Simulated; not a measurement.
# SrO, rock salt: band edges under a change of volume

How fast do the gaps move when the cell is scaled evenly?

Calculated with an electronic-structure code, PBEsol, PAW files of the set soft_1, cutoff 600 eV, Fermi–Dirac smearing 0.02 eV, k-mesh 9×9×9, no spin polarisation, no spin-orbit coupling.

Reference cell, relaxed at zero pressure with PBEsol (Fm-3m): a = 3.6222 Å, b = 3.6222 Å, c = 3.6222 Å, α = 60.00°, β = 60.00°, γ = 60.00°.

```csv
atom,x,y,z
Sr,0.0000,0.0000,0.0000
O,0.5000,0.5000,0.5000
```

Levels are read on the k-mesh and along lines from Γ to X = (0.5, 0, 0.5), L = (0.5, 0.5, 0.5), K = (0.375, 0.375, 0.75) and W = (0.5, 0.25, 0.75) in the reciprocal basis of this cell (the letters only name these points), and count from the highest filled level.

| ln(V/V0) | gap (eV) | direct gap at Γ (eV) | lowest empty at X (eV) |
| --- | --- | --- | --- |
| −0.0619 | 3.146 | 4.394 | 3.146 |
| −0.0408 | 3.165 | 4.233 | 3.165 |
| 0.0000 | 3.197 | 3.931 | 3.197 |
| 0.0198 | 3.210 | 3.790 | 3.210 |
| 0.0392 | 3.220 | 3.656 | 3.220 |
| 0.0583 | 3.228 | 3.527 | 3.228 |

**Question.** Fit the direct gap at Γ and give it at ln(V/V0) = −0.0202, a row left out above.

A straight line through the 6 rows: the means are 0.002433 for ln(V/V0) and 3.9218 for the level, Σ(Δx)² = 0.01079 and ΣΔxΔy = −0.07797, so the slope is −0.07797/0.01079 = −7.2275 and the intercept 3.9218 − (−7.2275)(0.002433) = 3.9394.

The slope is the volume deformation potential of this gap, −7.23 eV, as a mean over the range. The line gives 4.085 eV. The run itself gives 4.079 eV, so the estimate misses by 0.006 eV; the fitted rows themselves lie up to 0.009 eV off the law.

The gap lies below the direct one at Γ in every row. Semilocal functionals give gaps that are too small, and the error differs from valley to valley, so the order of close valleys can be wrong too.

Wall times in the study that this comes from, which may hold more runs than are used here (PBEsol, SrO, 2 atoms, k-mesh 9×9×9, cutoff 600 eV), all on 8 threads of Arm Neoverse V1, shared host:

| run | runs | wall time |
| --- | --- | --- |
| cell relaxation | 1 | 2.1 s |
| relaxation of atoms and bands | 7 | 1.1 to 1.4 s each |

[Logs are printed without paths, hosts, clocks, repeated set-up lines and the standing remarks that a program may print on its own settings, such as how far it seeks lower states.]
